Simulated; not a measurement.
# Scatterers in a linear Cu chain, part 2 of 6

Which defect blocks the current most, and in which spin?

DFT PBEsol, plane waves, PAW; relaxation of a chain's period (the session's first sound run).

So far. Step 2 (Relaxing the period): The cell's length comes to 2.255 Å with no moment. Step 3 (The wire at its relaxed period): At the computed energy nearest the Fermi level there are 1 channel a spin, and the thermal average gives 1.11 G₀.

### Step 4. Relaxing the junction, 15 atoms, spin collinear

This step: DFT PBEsol, plane waves, PAW; relaxation of a junction in a chain, ends held.

System of this step: linear Cu chain, OO set into the chain. The cell holds 15 atoms: 13 Cu and 2 O. Cell: a = 7.500 Å, b = 7.500 Å, c = 31.926 Å, α = 90.0°, β = 90.0°, γ = 90.0°. Regions: held atoms, 7 atoms (7 Cu); free atoms, 8 atoms (6 Cu and 2 O). Vacuum lies along a and b. The structure's axis is c.

8 atoms at the defect are free to relax, while 7 stay where the perfect chain has them, so that the ends still repeat as a lead.

The input, input.yaml:

```yaml
crystal:
  lattice:
    - [7.5, 0.0, 0.0]
    - [0.0, 7.5, 0.0]
    - [0.0, 0.0, 31.925599029]
  atoms:
    - { symbol: Cu, position: [0.5, 0.5, 0.0] }
    - { symbol: Cu, position: [0.5, 0.5, 0.070642127] }
    - { symbol: Cu, position: [0.5, 0.5, 0.141284255] }
    - { symbol: Cu, position: [0.5, 0.5, 0.211926382] }
    - { symbol: Cu, position: [0.5, 0.5, 0.282568509] }
    - { symbol: Cu, position: [0.5, 0.5, 0.353210637] }
    - { symbol: Cu, position: [0.5, 0.5, 0.423852764] }
    - { symbol: Cu, position: [0.5, 0.5, 0.576147236] }
    - { symbol: Cu, position: [0.5, 0.5, 0.646789363] }
    - { symbol: Cu, position: [0.5, 0.5, 0.717431491] }
    - { symbol: Cu, position: [0.5, 0.5, 0.788073618] }
    - { symbol: Cu, position: [0.5, 0.5, 0.858715745] }
    - { symbol: Cu, position: [0.5, 0.5, 0.929357873] }
    - { symbol: O, position: [0.52, 0.5, 0.482771001], spin: 0.3 }
    - { symbol: O, position: [0.48, 0.5, 0.523490675], spin: 0.3 }
magnetization:
  spin_polarized: true
kpoints:
  mp_grid: { grid: [1, 1, 2] }
scf:
  occupations: { method: fermi_dirac, width: 0.05 }
hamiltonian:
  xc: pbesol
relax:
  constraints: [{ sites: [0, 1, 2, 3, 10, 11, 12] }]
  f_tol: 0.03
  max_steps: 40
```

Command:

```
dft run input.yaml --threads 4 --pin off --max-ram 8192MiB --backend cpu --events-out ev --progress --plain --runs-dir out
```

Numbers of over 12 decimals in the logs are rounded to 6 here.

Output:

```text
[...]
Crystal: 15 atoms, lattice volume = 1795.815 Å³
Basis set: ecut = 420 eV, 35195 PW (Γ), exchange–correlation on 108×108×432 points (8 copies of the dense FFT grid, shifted against one another)
Bands: 156, of which v1, the nominal top of the filled ones, is band 130 counted from 1 (129 counted from 0)
Symmetry: 2 space group operations
[...]
k-points: 2
[...]
Starting moments: Σ|m| = 0.6 μB on 2 of 15 sites
[...]
SCF iter   1: F=—  HF=-86746.735566 eV  |F-HF|=—  |Δ(HF+E_count)|=         —  Δρ=3.43e-2 (↑3.16e-2 ↓3.43e-2)  dr2=5.57e1  dr2_m=1.42e-1  M=0.211 μB ∫|m|=0.305 μB  β_m=0.30  ethr=3.10e-3  ⟨swp⟩=7.8  Hψ=2770  notcnv=0  defer=3
[...]
SCF iter  24: F=-86740.100707 eV  HF=-86740.100716 eV  |F-HF|=9.21e-6  |Δ(HF+E_count)|=   7.35e-6  Δρ=1.58e-5 (↑1.15e-5 ↓1.58e-5)  dr2=1.01e-5  dr2_m=5.96e-7  M=2.269 μB ∫|m|=2.394 μB  ethr=6.91e-9  ⟨swp⟩=3.0  Hψ=1534  notcnv=0
SCF 1 converged in 24 iterations: F = -86740.100707 eV  dr2 = 1.01e-5
[...]
relax step   1: F+E_penalty+E_count = -86740.10070699 eV  Δ(F+E_penalty+E_count) = +0.000e0 eV  max|allowed force component| = 2.894e0 eV/Å  Δτ_max = 0.0000 Å  (24 SCF iters, dr2 threshold 2.25e-5 eV, accepted)
[...]
Starting moments: Σ|m| = 0.6 μB on 2 of 15 sites; this step starts from the density that it was given
[...]
SCF iter  14: F=-86740.218567 eV  HF=-86740.218612 eV  |F-HF|=4.48e-5  |Δ(HF+E_count)|=   4.13e-6  Δρ=2.29e-5 (↑1.93e-5 ↓2.29e-5)  dr2=6.74e-5  dr2_m=2.39e-6  M=2.216 μB ∫|m|=2.343 μB  ethr=3.51e-8  ⟨swp⟩=2.0  Hψ=1438  notcnv=0
SCF 2 converged in 14 iterations: F = -86740.218567 eV  dr2 = 6.74e-5
relax step   2: F+E_penalty+E_count = -86740.21856740 eV  Δ(F+E_penalty+E_count) = -1.179e-1 eV  max|allowed force component| = 2.026e0 eV/Å  Δτ_max = 0.0591 Å  (14 SCF iters, dr2 threshold 1.00e-4 eV, accepted)
[...]
SCF iter  14: F=-86740.497133 eV  HF=-86740.497148 eV  |F-HF|=1.49e-5  |Δ(HF+E_count)|=   3.96e-6  Δρ=2.36e-5 (↑2.13e-5 ↓2.36e-5)  dr2=2.79e-5  dr2_m=2.03e-6  M=1.828 μB ∫|m|=2.034 μB  ethr=3.86e-8  ⟨swp⟩=1.8  Hψ=1592  notcnv=0
SCF 3 converged in 14 iterations: F = -86740.497133 eV  dr2 = 2.79e-5
[...]
relax step   3: F+E_penalty+E_count = -86740.49713274 eV  Δ(F+E_penalty+E_count) = -2.786e-1 eV  max|allowed force component| = 9.096e-1 eV/Å  Δτ_max = 0.1949 Å  (14 SCF iters, dr2 threshold 1.00e-4 eV, accepted)
[...]
relax step   4: F+E_penalty+E_count = -86740.73722332 eV  Δ(F+E_penalty+E_count) = -2.401e-1 eV  max|allowed force component| = 1.299e0 eV/Å  Δτ_max = 0.2000 Å  (15 SCF iters, dr2 threshold 1.00e-4 eV, accepted)
[...]
relax step   5: F+E_penalty+E_count = -86740.88843963 eV  Δ(F+E_penalty+E_count) = -1.512e-1 eV  max|allowed force component| = 7.849e-1 eV/Å  Δτ_max = 0.1956 Å  (10 SCF iters, dr2 threshold 1.00e-4 eV, accepted)
[...]
relax step   6: F+E_penalty+E_count = -86740.94915133 eV  Δ(F+E_penalty+E_count) = -6.071e-2 eV  max|allowed force component| = 4.194e-1 eV/Å  Δτ_max = 0.1544 Å  (10 SCF iters, dr2 threshold 1.00e-4 eV, accepted)
[...]
relax step   7: F+E_penalty+E_count = -86740.96721821 eV  Δ(F+E_penalty+E_count) = -1.807e-2 eV  max|allowed force component| = 7.469e-2 eV/Å  Δτ_max = 0.1294 Å  (11 SCF iters, dr2 threshold 5.02e-5 eV, accepted)
SCF iter   1: F=—  HF=-86740.969613 eV  |F-HF|=—  |Δ(HF+E_count)|=         —  Δρ=4.66e-4 (↑2.72e-4 ↓4.66e-4)  dr2=4.54e-3  dr2_m=5.36e-4  M=1.154 μB ∫|m|=1.410 μB  β_m=0.30  ethr=2.61e-5  ⟨swp⟩=3.8  Hψ=1157  notcnv=0  defer=64
[...]
SCF iter  15: F=-86740.967964 eV  HF=-86740.967964 eV  |F-HF|=4.79e-8  |Δ(HF+E_count)|=   1.12e-8  Δρ=9.77e-7 (↑8.58e-7 ↓9.77e-7)  dr2=5.88e-8  dr2_m=2.05e-9  M=1.145 μB ∫|m|=1.413 μB  ethr=3.86e-11  ⟨swp⟩=3.0  Hψ=1542  notcnv=0
SCF 8 converged in 15 iterations: F = -86740.967964 eV  dr2 = 5.88e-8
relax step   8: F+E_penalty+E_count = -86740.96796352 eV  Δ(F+E_penalty+E_count) = -7.453e-4 eV  max|allowed force component| = 2.623e-3 eV/Å  Δτ_max = 0.0292 Å  (15 SCF iters, accepted)
SCF converged after 15 iterations
Magnetization: 1.1448 μB (130.0724 up, 128.9276 down)
Absolute magnetization: 1.4162 μB (∫|ρ↑−ρ↓|, with the PAW one-centre terms)
[...]
Per-site moments (μB) at R_I (Å): [(-0.00584641, 0.930308), (-0.00288491, 0.930308), (-0.00837725, 0.930308), (0.000206027, 0.930308), (0.00123367, 0.989676), (0.027101, 0.966480), (0.153087, 0.762966), (0.153438, 0.762940), (0.027400, 0.966713), (0.00106916, 0.990484), (0.000459881, 0.930308), (-0.0082633, 0.930308), (-0.00292871, 0.930308), (0.269640, 0.547548), (0.269718, 0.547548)]
Free energy (F): -86740.967964 eV
[...]
Internal energy: -86740.812129 eV  (E = F + TS)
E sigma→0 (E₀):  -86740.890046 eV
Entropy (-TS):   -0.155835 eV (-10.389 meV/atom)
Fermi energy:    -3.324284 eV
[...]
--- Forces (eV/Å), atoms counted from 1 ---
  atom   1  Cu    -0.00066750     0.00000000     0.00038294
  atom   2  Cu     0.02678476     0.00000000     0.00674455
  atom   3  Cu     0.05206375     0.00000000     0.00912059
  atom   4  Cu    -0.07578916     0.00000000     0.71012178
  atom   5  Cu    -0.00084691     0.00000000     0.00249619
  atom   6  Cu     0.00186748     0.00000000     0.00189964
  atom   7  Cu    -0.00084610     0.00000000     0.00241750
  atom   8  Cu     0.00115727     0.00000000    -0.00141184
  atom   9  Cu    -0.00145524     0.00000000    -0.00158535
  atom  10  Cu     0.00002737     0.00000000    -0.00184767
  atom  11  Cu     0.07367532     0.00000000    -0.71244398
  atom  12  Cu    -0.04775748     0.00000000    -0.00848194
  atom  13  Cu    -0.02606290     0.00000000    -0.00761142
  atom  14  O     -0.00262281     0.00000000     0.00017604
  atom  15  O      0.00049869     0.00000000     0.00000631
  max |Σ_I F_I| component: 2.65e-5 eV/Å
--- Relaxed structure (8 steps of the walk, 8 accepted, 0 SCFs on fresh bases) ---
  F+E_penalty+E_count = -86740.96796352 eV   max|allowed force component| = 2.623e-3 eV/Å
  atoms:
    - { symbol: Cu, position: [0.5, 0.5, 0.0] }
    - { symbol: Cu, position: [0.5, 0.5, 0.070642127] }
    - { symbol: Cu, position: [0.5, 0.5, 0.141284255] }
    - { symbol: Cu, position: [0.5, 0.5, 0.211926] }
    - { symbol: Cu, position: [0.549610, 0.5, 0.286224] }
    - { symbol: Cu, position: [0.441530, 0.5, 0.356955] }
    - { symbol: Cu, position: [0.523737, 0.5, 0.427757] }
    - { symbol: Cu, position: [0.480285, 0.5, 0.571860] }
    - { symbol: Cu, position: [0.561298, 0.5, 0.642757] }
    - { symbol: Cu, position: [0.453749, 0.5, 0.713598] }
    - { symbol: Cu, position: [0.5, 0.5, 0.788073618] }
    - { symbol: Cu, position: [0.5, 0.5, 0.858715745] }
    - { symbol: Cu, position: [0.5, 0.5, 0.929358] }
    - { symbol: O, position: [0.563930, 0.5, 0.484918] }
    - { symbol: O, position: [0.440390, 0.5, 0.514690] }
```

Run time: 2.3 min. Hardware: 4 threads of Intel Xeon Platinum 8488C (Sapphire Rapids), shared host; peak memory 4.3 GiB; 8.7 min of CPU time.

Step by step:

```csv
step,energy less that of the first step (eV),largest force component (eV/Å)
1,0.0000,2.8938
2,-0.1179,2.0255
3,-0.3964,0.9096
4,-0.6365,1.2989
5,-0.7877,0.7849
6,-0.8484,0.4194
7,-0.8665,0.0747
8,-0.8673,0.0026
```

Forces are held to the 2 operations that the run works with; a distortion that breaks them can't arise in this run.

The atoms that moved most (Å):

```csv
atom,dx,dy,dz,length
Cu9,0.460,0.000,-0.129,0.477
Cu6,-0.439,0.000,0.120,0.455
O15,-0.297,0.000,-0.281,0.409
Cu5,0.372,0.000,0.117,0.390
Cu10,-0.347,0.000,-0.122,0.368
O14,0.329,0.000,0.069,0.337
Cu7,0.178,0.000,0.125,0.217
Cu8,-0.148,0.000,-0.137,0.201
```

This step gave:

```
energy at zero smearing : -86740.8900 eV
total moment            : 1.145 μB
absolute moment         : 1.416 μB
```

Site moment by atom:

```csv
atom,site moment (μB)
Cu1,-0.006
Cu2,-0.003
Cu3,-0.008
Cu4,0.000
Cu5,0.001
Cu6,0.027
Cu7,0.153
Cu8,0.153
Cu9,0.027
Cu10,0.001
Cu11,0.000
Cu12,-0.008
Cu13,-0.003
O14,0.270
O15,0.270
```

The largest force component on a free atom ends at 0.003 eV/Å, under the limit of 0.03. The first O ends nearest to O at 1.33 Å and Cu at 1.85 Å; its sphere holds +0.27 μB. 2 atoms of the wire itself, hydrogen apart, moved by over 0.45 Å, up to 0.48 Å.

(Part 2 of 6 ends here.)

[Logs are printed without paths, hosts, clocks, repeated set-up lines and the standing remarks that a program may print on its own settings, such as how far it seeks lower states.]

[Hosts, paths, dates, database ids (printed as entryN), source tags and the programs' standing remarks are cut or masked in the printed files.]
